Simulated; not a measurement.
## Converging the field response of a CsCaF3 (001), CsF faces film

Which settings does the induced dipole of a CsCaF3 (001), CsF faces film need, and which can be cut?

Main program and level: unnamed code; plane-wave DFT, PBE, built-in PAW, in the first sound run; inputs show where later runs differ.

**1. The structure**

The cell holds 12 atoms: 3 Cs, 7 F and 2 Ca. Its edges and angles: a = 4.520 Å, b = 4.520 Å, c = 27.040 Å, α = 90.0°, β = 90.0°, γ = 90.0°. It derives from CsCaF3 (perovskite CsCaF3). Vacuum lies along c.

**2. Single point, setting first choice**

The first choice: the default cutoff of 420 eV, a 6×6×1 mesh, 18 Å of vacuum, 0.1 V/Å and a tight threshold. Each later run changes one input against this one; other functionals and files bring their own cutoffs.

Contents of input.yaml:

```yaml
crystal:
  lattice:
    - [4.52, 0.0, 0.0]
    - [0.0, 4.52, 0.0]
    - [0.0, 0.0, 27.04]
  atoms:
    - { symbol: Cs, position: [0.0, 0.0, 0.3328402367] }
    - { symbol: F, position: [0.5, 0.5, 0.3328402367] }
    - { symbol: Ca, position: [0.5, 0.5, 0.4164201183] }
    - { symbol: F, position: [0.0, 0.5, 0.4164201183] }
    - { symbol: F, position: [0.5, 0.0, 0.4164201183] }
    - { symbol: Cs, position: [0.0, 0.0, 0.5] }
    - { symbol: F, position: [0.5, 0.5, 0.5] }
    - { symbol: Ca, position: [0.5, 0.5, 0.5835798817] }
    - { symbol: F, position: [0.0, 0.5, 0.5835798817] }
    - { symbol: F, position: [0.5, 0.0, 0.5835798817] }
    - { symbol: Cs, position: [0.0, 0.0, 0.6671597633] }
    - { symbol: F, position: [0.5, 0.5, 0.6671597633] }
kpoints:
  mp_grid: { grid: [6, 6, 1] }
hamiltonian:
  xc: pbe
scf:
  occupations: { method: fixed }
  convergence: { dr2_threshold: 1.0e-10 }
efield:
  axis: 3
  dipole_correction: true
  ramp_position: 0.97
  ramp_width: 0.06
  amplitude: 0.1
output:
  write_potential: true
  write_density: true
  volumetric_format: npy
```

Command:

```
dft run input.yaml --threads 4 --pin off --max-ram 6144MiB --backend cpu --events-out ev --progress --plain --runs-dir out
```

Numbers of over 12 decimals in the logs are rounded to 6 here.

What it wrote:

```text
Engine: dft, x86_64-unknown-linux-gnu
Pseudopotentials: kind: paw
Pseudopotential: Cs, paw, valence charge 9, recommended cutoff 420 eV (normal), Cs.paw
Pseudopotential: F, paw, valence charge 7, recommended cutoff 420 eV (normal), F.paw
Pseudopotential: Ca, paw, valence charge 10, recommended cutoff 420 eV (normal), Ca.paw
Functional definition: PBE
  parameter kappa = 0.804
  parameter beta = 0.066725
  exchange = pbe_x(kappa = kappa, mu = beta*pi^2/3)
  correlation = pbe_c(beta = beta)
Crystal: 12 atoms, lattice volume = 552.438 Å³
Basis set: ecut = 420 eV, 10795 PW (Γ)
Bands: 60, of which v1, the nominal top of the filled ones, is band 48 counted from 1 (47 counted from 0)
Symmetry: 8 space group operations
k-points: 10 of 36
Non-local potential: Cs, projectors of the file, l = 0: 3, l = 1: 2, l = 2: 2, l = 3: 2
Non-local potential: F, projectors of the file, l = 0: 2, l = 1: 2, l = 2: 1
Non-local potential: Ca, projectors of the file, l = 0: 3, l = 1: 2, l = 2: 2
PAW form: soft (Blöchl's): semilocal exchange-correlation on the pseudo side does not see the compensation charge
PAW one-centre angular grid: Cs, 194 points (default); XC on 64 Gauss nodes
PAW one-centre angular grid: F, 110 points (default); XC on 64 Gauss nodes
PAW one-centre angular grid: Ca, 110 points (default); XC on 64 Gauss nodes
Initial density: superposition of atomic densities (neutral atoms: chi_scale 0, normalization atom, screened)
Initial wavefunctions: pseudopotential atomic-orbital guess
Functional: x = pbe(κ = 0.804, μ = 0.219515), c = pbe(β = 0.066725)
SCF iter   1: F=—  HF=-26333.272659 eV  |F-HF|=—  |Δ(HF+E_count)|=         —  Δρ=6.32e-2  dr2=2.51e1  ethr=3.10e-3  p=0.141 e·Å  D=4.63e-2 V/Å  ΔV_dip=-1.25 eV  dr2_dipole=2.86e-3  V_vac-E_F(+/−)=13.26/12.04 eV  ⟨swp⟩=6.7  Hψ=2531  notcnv=0  defer=100
efield: sawtooth ramp at fractional position 0.9700 (set: `efield.ramp_position`, or a place that a band, a saddle search or an elastic batch's reference lends), width 0.0600; the density the first Hamiltonian is built on has a dipole p = 0.141 e·Å; the dipole correction subtracts the counter field D = 4.63e-2 V/Å, which shifts the + side's vacuum level by -1.25 eV against the − side's; the planar-averaged density in the ramp window peaks in size at 4.0e-7 e/Å³
preconditioner: auto → Resta (q_TF=auto, 2.038 Å⁻¹)  ε∞=1.7  [insulator: Δε(μ)=8.373 eV  Ē_g=17.985 eV  n_scr=88 (ndim 8)  ℏωp=15.2 eV  f_vac=0.522  ε∞_Penn≈1.7  vacuum switching on, ρ_ref=2.3e-2 e/Å³]
SCF iter   2: F=—  HF=-26325.756415 eV  |F-HF|=—  |Δ(HF+E_count)|=    7.52e0  Δρ=3.77e-2  dr2=3.45e0  ethr=3.10e-3  p=0.096 e·Å  D=3.15e-2 V/Å  ΔV_dip=-0.85 eV  dr2_dipole=7.97e-5  V_vac-E_F(+/−)=7.85/6.22 eV  ⟨swp⟩=6.6  Hψ=1771  notcnv=0  defer=88  κ⁻¹=1.0e0(r=1)
SCF iter   3: F=—  HF=-26324.891656 eV  |F-HF|=—  |Δ(HF+E_count)|=   8.65e-1  Δρ=8.54e-3  dr2=5.86e-1  ethr=3.10e-3  p=0.090 e·Å  D=2.94e-2 V/Å  ΔV_dip=-0.80 eV  dr2_dipole=6.94e-5  V_vac-E_F(+/−)=7.94/6.26 eV  ⟨swp⟩=2.9  Hψ=1188  notcnv=0  defer=92  κ⁻¹=1.5e-2(r=2)
SCF iter   4: F=—  HF=-26324.745358 eV  |F-HF|=—  |Δ(HF+E_count)|=   1.46e-1  Δρ=3.05e-3  dr2=3.01e-2  ethr=6.11e-4  p=0.076 e·Å  D=2.50e-2 V/Å  ΔV_dip=-0.68 eV  dr2_dipole=7.56e-6  V_vac-E_F(+/−)=6.52/4.72 eV  ⟨swp⟩=3.7  Hψ=1011  notcnv=0  defer=98  κ⁻¹=1.7e-3(r=3)
SCF iter   5: F=—  HF=-26324.745247 eV  |F-HF|=—  |Δ(HF+E_count)|=   1.10e-4  Δρ=1.09e-3  dr2=3.91e-3  ethr=3.13e-5  p=0.078 e·Å  D=2.57e-2 V/Å  ΔV_dip=-0.69 eV  dr2_dipole=1.70e-7  V_vac-E_F(+/−)=6.62/4.84 eV  ⟨swp⟩=3.1  Hψ=1140  notcnv=0  defer=100  κ⁻¹=4.6e-4(r=4)
SCF iter   6: F=—  HF=-26324.745893 eV  |F-HF|=—  |Δ(HF+E_count)|=   6.45e-4  Δρ=3.98e-4  dr2=4.69e-4  ethr=4.08e-6  p=0.079 e·Å  D=2.58e-2 V/Å  ΔV_dip=-0.70 eV  dr2_dipole=3.56e-10  V_vac-E_F(+/−)=6.58/4.80 eV  ⟨swp⟩=2.5  Hψ=955  notcnv=0  defer=100  κ⁻¹=1.6e-5(r=5)
SCF iter   7: F=—  HF=-26324.746282 eV  |F-HF|=—  |Δ(HF+E_count)|=   3.89e-4  Δρ=9.63e-5  dr2=4.71e-5  ethr=4.89e-7  p=0.079 e·Å  D=2.59e-2 V/Å  ΔV_dip=-0.70 eV  dr2_dipole=1.68e-9  V_vac-E_F(+/−)=6.56/4.78 eV  ⟨swp⟩=2.1  Hψ=1010  notcnv=0  defer=100  κ⁻¹=2.9e-7(r=6)
SCF iter   8: F=—  HF=-26324.746286 eV  |F-HF|=—  |Δ(HF+E_count)|=   4.54e-6  Δρ=4.13e-5  dr2=8.75e-6  ethr=4.91e-8  p=0.079 e·Å  D=2.59e-2 V/Å  ΔV_dip=-0.70 eV  dr2_dipole=1.53e-9  V_vac-E_F(+/−)=6.57/4.80 eV  ⟨swp⟩=3.0  Hψ=978  notcnv=0  defer=100  κ⁻¹=7.5e-8(r=7)
SCF iter   9: F=—  HF=-26324.746281 eV  |F-HF|=—  |Δ(HF+E_count)|=   5.14e-6  Δρ=6.19e-6  dr2=1.26e-7  ethr=9.11e-9  p=0.079 e·Å  D=2.59e-2 V/Å  ΔV_dip=-0.70 eV  dr2_dipole=5.90e-11  V_vac-E_F(+/−)=6.57/4.79 eV  ⟨swp⟩=2.0  Hψ=939  notcnv=0  defer=96  κ⁻¹=5.6e-9(r=8)
SCF iter  10: F=—  HF=-26324.746626 eV  |F-HF|=—  |Δ(HF+E_count)|=   3.45e-4  Δρ=2.47e-6  dr2=1.81e-8  ethr=1.31e-10  p=0.079 e·Å  D=2.59e-2 V/Å  ΔV_dip=-0.70 eV  dr2_dipole=9.45e-12  V_vac-E_F(+/−)=6.57/4.79 eV  ⟨swp⟩=2.0  Hψ=1000  notcnv=0  defer=93  κ⁻¹=1.6e-8(r=8)
SCF iter  11: F=—  HF=-26324.746626 eV  |F-HF|=—  |Δ(HF+E_count)|=   1.75e-8  Δρ=5.84e-7  dr2=1.07e-9  ethr=1.88e-11  p=0.079 e·Å  D=2.59e-2 V/Å  ΔV_dip=-0.70 eV  dr2_dipole=1.02e-14  V_vac-E_F(+/−)=6.57/4.79 eV  ⟨swp⟩=2.0  Hψ=929  notcnv=0  defer=93  κ⁻¹=5.8e-9(r=8)
SCF iter  12: F=-26324.746626 eV  HF=-26324.746626 eV  |F-HF|=6.55e-11  |Δ(HF+E_count)|=   1.23e-9  Δρ=1.78e-7  dr2=7.85e-11  ethr=1.00e-12  p=0.079 e·Å  D=2.59e-2 V/Å  ΔV_dip=-0.70 eV  dr2_dipole=3.00e-14  V_vac-E_F(+/−)=6.57/4.79 eV  ⟨swp⟩=25.2  Hψ=4015  notcnv=0
SCF 1 converged in 12 iterations: F = -26324.746626 eV  dr2 = 7.85e-11
  greatest PAW one-centre occupation: 0.995 electrons in one spin orbital (limit 2), on the Ca atom at site 2 (counted from 0), in its partial waves of l = 0
WARN: The output density's exchange-correlation potential varies sharply where the density is thin. Do not read a vacuum level from v_tot or v_xc, or from such a field of the output density. On a cell that repeats whose density bears no net charge and no dipole along the vacuum's axis use v_es (v_loc + v_h of the components); under efield.dipole_correction with no amplitude use v_es + v_field, which holds any externa [...]
SCF converged after 12 iterations
Stability not checked: this state was not tested for a lower state beside it, because the mixer in use, unlike msr1, does not test its closes by its own steps (another_mixer; see scf.mixing.algorithm and scf.lower_state_search)
Free energy (F): -26324.746626 eV
Harris-Foulkes:  -26324.746626 eV  (|F-HF|=6.55e-11)
Internal energy: -26324.746626 eV  (E = F + TS)
E sigma→0 (E₀):  -26324.746626 eV
Fermi energy:    -1.824087 eV
Dipole field:    D = 0.025877 V/Å  (p = 0.079002 e·Å, saw-weighted, corrected)
Work function:   not extracted (applied field tilts the vacuum); planar V_es + V_field profile in the machine report
Levels:          The Fermi level and band energies are counted from a zero that moves with the ramp; work functions are not
--- Per-component energies (eV) ---
  E_band       = -1056.583485
  E_kinetic    = 2436.645067
  E_local      = -73914.141352  (includes V_loc(G=0)·N_el)
  E_nonlocal   = 730.599035
  E_hartree    = 35895.723836
  E_xc         = -1364.525861
  E_vxc        = -1448.516011  (∫ρ·V_xc dr)
  E_paw        = -18319.719722  (= ΣΔE_a)
  E_vpaw       = -652.626983  (= ΣTr[D̂ρ^β])
  E_aug_tail   = 0.014491  (compensation charges beyond the density's cutoff)
  E_efield     = -0.006878  (sawtooth field / dipole correction)
  E_vefield    = -0.005856  (∫n·V_field dr)
  E_ewald      = 28210.664758
  E_smearing   = -0.000000  (= −TS)
  E_closure    = -0.000000  (closes the sum)
  Σ components = -26324.746626   (vs F -26324.746626, Δ=0.00e0)
--- Band table (eV; the first three rows and the last of 10) ---
  k-point 0: bands = [... 44 lower, -2.2864, -2.1400, -1.9206, -1.9206, 2.8627, 3.6213, 3.7989, 4.8725, ... 8 higher]
  k-point 1: bands = [... 44 lower, -2.3330, -2.1509, -1.9835, -1.9708, 3.0728, 3.8428, 4.0200, 5.1407, ... 8 higher]
  k-point 2: bands = [... 44 lower, -2.3927, -2.1657, -2.1079, -2.0508, 3.6510, 4.4177, 4.6276, 5.3548, ... 8 higher]
  k-point 9: bands = [... 44 lower, -2.1906, -2.1808, -1.8241, -1.8241, 5.3735, 5.3735, 5.7814, 5.8152, ... 8 higher]
```

The job ended after 4.5 s (4 threads of AMD EPYC 9R45, shared host; peak memory 1.2 GiB).

Numbers from this step:

| Quantity | Value |
| --- | --- |
| gap on the k-mesh | 4.687 eV |
| dipole along the normal | 0.07900 e·Å |
| equivalent conductor thickness p/(ε₀AE) | 6.997 Å |

Running mean over 4.52 Å of the planar mean, with the applied field; the ramp of the sawtooth is left out. The electron's electrostatic potential energy less the highest filled level by z:

```csv
z (Å),electron's electrostatic potential energy less the highest filled level (eV)
4,5.11
5,5.20
6,5.05
7,3.63
8,2.82
9,1.49
10,0.195
11,0.174
12,0.216
13,0.264
14,0.307
15,0.343
16,0.384
17,0.481
18,1.77
19,3.31
20,4.20
21,5.83
22,6.20
23,6.31
```

The dipole corresponds to a conductor 6.997 Å thick.

**3. Single point, box 27 Å**

Changes to input.yaml since step 2:

```diff
@@ -31,2 +31,4 @@
   amplitude: 0.1
+basis:
+  ecutwfc: "250 eV"
 output:
```

What it wrote:

```text
Warning: basis.ecutwfc = 250 eV is below the records' recommended 420 eV, and the density's cutoff is lower with it unless basis.ecutrho_ratio is high enough to keep the records' density cutoff: compare with a run at a higher cutoff
[...]
k-point 0: bands = [... 44 lower, -2.3197, -2.1847, -1.9560, -1.9560, 2.7172, 3.4816, 3.5544, 4.6400, ... 8 higher]
  k-point 1: bands = [... 44 lower, -2.4017, -2.2022, -2.0547, -2.0326, 2.9256, 3.6924, 3.7846, 4.8858, ... 8 higher]
  k-point 2: bands = [... 44 lower, -2.4766, -2.2490, -2.1995, -2.1332, 3.5112, 4.2825, 4.3746, 5.3001, ... 8 higher]
  k-point 9: bands = [... 44 lower, -2.3160, -2.2672, -1.9477, -1.9477, 5.3282, 5.3282, 5.7216, 5.7571, ... 8 higher]
[key lines of the parts left out:]
SCF converged after 12 iterations
Free energy (F): -26303.918792 eV
Fermi energy:    -1.934741 eV
Dipole field:    D = 0.025734 V/Å  (p = 0.078564 e·Å, saw-weighted, corrected)
```

Elapsed: 1.8 s, on 4 threads; peak memory 0.7 GiB.

The dipole corresponds to a conductor 6.958 Å thick, -0.55 % from the first choice, at 0.43 times its CPU time.

**4. Single point, box 27 Å (run 2)**

Changes to input.yaml since step 3:

```diff
@@ -32,3 +32,3 @@
 basis:
-  ecutwfc: "250 eV"
+  ecutwfc: "330 eV"
 output:
```

What it wrote:

```text
[...]
Crystal: 12 atoms, lattice volume = 552.438 Å³
Basis set: ecut = 330 eV, 7489 PW (Γ)
Bands: 60, of which v1, the nominal top of the filled ones, is band 48 counted from 1 (47 counted from 0)
Symmetry: 8 space group operations
k-points: 10 of 36
[...]
k-point 0: bands = [... 44 lower, -2.2975, -2.1522, -1.9306, -1.9306, 2.8372, 3.6075, 3.7021, 4.8132, ... 8 higher]
  k-point 1: bands = [... 44 lower, -2.3467, -2.1636, -1.9971, -1.9838, 3.0466, 3.8256, 3.9254, 5.0714, ... 8 higher]
  k-point 2: bands = [... 44 lower, -2.4048, -2.1763, -2.1199, -2.0614, 3.6267, 4.4018, 4.5301, 5.3494, ... 8 higher]
  k-point 9: bands = [... 44 lower, -2.2043, -2.1923, -1.8371, -1.8371, 5.3716, 5.3716, 5.7778, 5.8054, ... 8 higher]
[key lines of the parts left out:]
SCF converged after 12 iterations
Free energy (F): -26323.088550 eV
Fermi energy:    -1.837122 eV
Dipole field:    D = 0.025850 V/Å  (p = 0.078920 e·Å, saw-weighted, corrected)
```

Elapsed: 2.7 s, on 4 threads; peak memory 0.9 GiB.

The dipole corresponds to a conductor 6.990 Å thick, -0.10 % from the first choice, at 0.69 times its CPU time.

**5. Single point, box 27 Å (run 3)**

Changes to input.yaml since step 4:

```diff
@@ -32,3 +32,3 @@
 basis:
-  ecutwfc: "330 eV"
+  ecutwfc: "600 eV"
 output:
```

What it wrote:

```text
[...]
Crystal: 12 atoms, lattice volume = 552.438 Å³
Basis set: ecut = 600 eV, 18361 PW (Γ)
Bands: 60, of which v1, the nominal top of the filled ones, is band 48 counted from 1 (47 counted from 0)
Symmetry: 8 space group operations
k-points: 10 of 36
[...]
k-point 0: bands = [... 44 lower, -2.2858, -2.1392, -1.9201, -1.9201, 2.8619, 3.6215, 3.7884, 4.8671, ... 8 higher]
  k-point 1: bands = [... 44 lower, -2.3323, -2.1501, -1.9830, -1.9702, 3.0720, 3.8428, 4.0096, 5.1342, ... 8 higher]
  k-point 2: bands = [... 44 lower, -2.3921, -2.1649, -2.1074, -2.0503, 3.6504, 4.4178, 4.6170, 5.3555, ... 8 higher]
  k-point 9: bands = [... 44 lower, -2.1899, -2.1799, -1.8236, -1.8236, 5.3747, 5.3747, 5.7815, 5.8157, ... 8 higher]
[key lines of the parts left out:]
SCF converged after 12 iterations
Free energy (F): -26324.781480 eV
Fermi energy:    -1.823553 eV
Dipole field:    D = 0.025880 V/Å  (p = 0.079012 e·Å, saw-weighted, corrected)
```

The job ended after 7.1 s (4 threads; peak memory 1.8 GiB; 27 s of CPU time).

The dipole corresponds to a conductor 6.998 Å thick, +0.01 % from the first choice, at 1.8 times its CPU time.

**6. Single point, box 27 Å (run 4)**

Changes to input.yaml since step 5:

```diff
@@ -19,3 +19,3 @@
 kpoints:
-  mp_grid: { grid: [6, 6, 1] }
+  mp_grid: { grid: [1, 1, 1] }
 hamiltonian:
@@ -31,4 +31,2 @@
   amplitude: 0.1
-basis:
-  ecutwfc: "600 eV"
 output:
```

What it wrote:

```text
[...]
Crystal: 12 atoms, lattice volume = 552.438 Å³
Basis set: ecut = 420 eV, 10795 PW (Γ)
Bands: 60, of which v1, the nominal top of the filled ones, is band 48 counted from 1 (47 counted from 0)
Symmetry: 8 space group operations
k-points: 1
[...]
Internal energy: -26318.592865 eV  (E = F + TS)
E sigma→0 (E₀):  -26318.592865 eV
Fermi energy:    -1.658465 eV
Dipole field:    D = 0.027101 V/Å  (p = 0.082738 e·Å, saw-weighted, corrected)
Work function:   not extracted (applied field tilts the vacuum); planar V_es + V_field profile in the machine report
[...]
--- Band table (eV) ---
  k-point 0: bands = [... 44 lower, -1.9964, -1.9250, -1.6585, -1.6585, 2.8478, 3.5944, 3.8118, 4.9063, ... 8 higher]
[key lines of the parts left out:]
SCF converged after 12 iterations
Free energy (F): -26318.592865 eV
```

Elapsed: 0.62 s, on 4 threads; peak memory 0.54 GiB.

The dipole corresponds to a conductor 7.328 Å thick, +4.73 % from the first choice, at 0.13 times its CPU time.

**7. Run, box 27 Å**

Changes to input.yaml since step 6:

```diff
@@ -19,3 +19,3 @@
 kpoints:
-  mp_grid: { grid: [1, 1, 1] }
+  mp_grid: { grid: [2, 2, 1] }
 hamiltonian:
```

What it wrote:

```text
[...]
Crystal: 12 atoms, lattice volume = 552.438 Å³
Basis set: ecut = 420 eV, 10795 PW (Γ)
Bands: 60, of which v1, the nominal top of the filled ones, is band 48 counted from 1 (47 counted from 0)
Symmetry: 8 space group operations
k-points: 3 of 4
[...]
--- Band table (eV) ---
  k-point 0: bands = [... 44 lower, -2.2856, -2.1421, -1.9211, -1.9211, 2.8645, 3.6221, 3.8005, 4.8740, ... 8 higher]
  k-point 1: bands = [... 44 lower, -2.4277, -2.1699, -2.1589, -2.0962, 4.4480, 4.5603, 5.1477, 5.2450, ... 8 higher]
  k-point 2: bands = [... 44 lower, -2.1896, -2.1835, -1.8244, -1.8244, 5.3758, 5.3758, 5.7834, 5.8181, ... 8 higher]
[key lines of the parts left out:]
SCF converged after 12 iterations
Free energy (F): -26324.659718 eV
Fermi energy:    -1.824375 eV
Dipole field:    D = 0.025922 V/Å  (p = 0.079140 e·Å, saw-weighted, corrected)
```

Elapsed: 1.1 s, on 4 threads; peak memory 0.87 GiB.

The dipole corresponds to a conductor 7.009 Å thick, +0.17 % from the first choice, at 0.26 times its CPU time.

**8. Single point, box 27 Å (run 5)**

Changes to input.yaml since step 7:

```diff
@@ -19,3 +19,3 @@
 kpoints:
-  mp_grid: { grid: [2, 2, 1] }
+  mp_grid: { grid: [3, 3, 1] }
 hamiltonian:
```

What it wrote:

```text
[...]
Crystal: 12 atoms, lattice volume = 552.438 Å³
Basis set: ecut = 420 eV, 10795 PW (Γ)
Bands: 60, of which v1, the nominal top of the filled ones, is band 48 counted from 1 (47 counted from 0)
Symmetry: 8 space group operations
k-points: 3 of 9
[...]
--- Band table (eV) ---
  k-point 0: bands = [... 44 lower, -2.2863, -2.1401, -1.9206, -1.9206, 2.8628, 3.6213, 3.7990, 4.8726, ... 8 higher]
  k-point 1: bands = [... 44 lower, -2.3925, -2.1657, -2.1079, -2.0507, 3.6512, 4.4178, 4.6276, 5.3549, ... 8 higher]
  k-point 2: bands = [... 44 lower, -2.2177, -2.1746, -2.0408, -1.8516, 4.3419, 5.0632, 5.3850, 5.6356, ... 8 higher]
[key lines of the parts left out:]
SCF converged after 12 iterations
Free energy (F): -26324.743792 eV
Fermi energy:    -1.851621 eV
Dipole field:    D = 0.025879 V/Å  (p = 0.079008 e·Å, saw-weighted, corrected)
```

Run time: 1.6 s. Hardware: 4 threads; peak memory 0.82 GiB.

The dipole corresponds to a conductor 6.998 Å thick, +0.01 % from the first choice, at 0.40 times its CPU time.

**9. Run, box 27 Å (run 2)**

Changes to input.yaml since step 8:

```diff
@@ -19,3 +19,3 @@
 kpoints:
-  mp_grid: { grid: [3, 3, 1] }
+  mp_grid: { grid: [12, 12, 1] }
 hamiltonian:
```

What it wrote:

```text
[...]
Crystal: 12 atoms, lattice volume = 552.438 Å³
Basis set: ecut = 420 eV, 10795 PW (Γ)
Bands: 60, of which v1, the nominal top of the filled ones, is band 48 counted from 1 (47 counted from 0)
Symmetry: 8 space group operations
k-points: 28 of 144
[...]
k-point 0: bands = [... 44 lower, -2.2864, -2.1400, -1.9206, -1.9206, 2.8627, 3.6213, 3.7990, 4.8726, ... 8 higher]
  k-point 1: bands = [... 44 lower, -2.3013, -2.1426, -1.9376, -1.9354, 2.9165, 3.6790, 3.8557, 4.9469, ... 8 higher]
  k-point 2: bands = [... 44 lower, -2.3330, -2.1509, -1.9835, -1.9708, 3.0728, 3.8428, 4.0201, 5.1407, ... 8 higher]
  k-point 27: bands = [... 44 lower, -2.1905, -2.1808, -1.8241, -1.8241, 5.3735, 5.3735, 5.7814, 5.8152, ... 8 higher]
[key lines of the parts left out:]
SCF converged after 12 iterations
Free energy (F): -26324.746813 eV
Fermi energy:    -1.824080 eV
Dipole field:    D = 0.025877 V/Å  (p = 0.079002 e·Å, saw-weighted, corrected)
```

Run time: 12 s. Hardware: 4 threads; peak memory 1.6 GiB; 45 s of CPU time.

The dipole corresponds to a conductor 6.997 Å thick, -0.00 % from the first choice, at 3.0 times its CPU time.

[end of part 1 of 3]

[Logs are printed without paths, hosts, clocks, repeated set-up lines and the standing remarks that a program may print on its own settings, such as how far it seeks lower states.]

[Hosts, paths, dates, database ids (printed as entryN), source tags and the programs' standing remarks are cut or masked in the printed files.]

[Maps of the electrostatic potential energy from the program leave out the sawtooth potential of an applied field or a dipole correction, so their vacuum need not be flat; planar profiles and work functions include it.]
